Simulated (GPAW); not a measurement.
Some values are withheld and marked by numbers in brackets.

**Angle-resolved view of the (110) face of bcc W (7-atom slab)**

The cell holds 7 atoms: 7 W. Its edges and angles: a = 3.165 Å, b = 2.741 Å, c = 27.428 Å, α = 90.0°, β = 90.0°, γ = 54.7°. It derives from W. How the cell was made: stoichiometric; both faces alike; layers: 7.; then relaxed. Regions: L1, 1 atom (1 W); L2, 1 atom (1 W); L3, 1 atom (1 W); mid, 1 atom (1 W); rest, 3 atoms (3 W). Vacuum lies along c.

| Quantity | Value |
| --- | --- |
| method | DFT, PBEsol, PAW datasets of GPAW, plane waves, scalar-relativistic |
| program | GPAW 26.7.0 |
| settings of one run | cutoff 420 eV, 16×16×1 k-mesh, Fermi-Dirac occupations, smearing width 0.05 eV, gpaw pw, DOS method Gaussian, spectral half width 0.1 eV, supercell matrix ([1, 0, 0], [0, 1, 0], [0, 0, 1]), primitive lattice ([3.165, 0.0, 0.0], [1.5825, 2.237993, 0.0], [0.0, 0.0, 27.427958]) Å, weights of the smooth orbitals' Fourier coefficients, renormalised |
| cost | 2 runs, 16 min in all on 4 MPI ranks of Arm Neoverse V1, shared host (the runs of this entry) |
| notes | Papers on this face give 5.22 to 5.25 eV, so a single measurement carries that much doubt. Spin–orbit coupling is left out, which matters for the heavy atoms here. |
| work function | [1] |
| states held at the top | 2.19 eV at (½,0) (49 % on each face) |

**Question.** What are the withheld values?

[1] work function (W): 4.90 eV. The Fermi level of the (110) face of bcc W (7-atom slab) lies 4.90 eV below the vacuum.

[Hosts, paths, dates, database ids (printed as entryN), source tags and the programs' standing remarks are cut or masked in the printed files.]

[Maps of the electrostatic potential energy from the unnamed code leave out the sawtooth potential of an applied field or a dipole correction, so their vacuum need not be flat; work functions include it.]
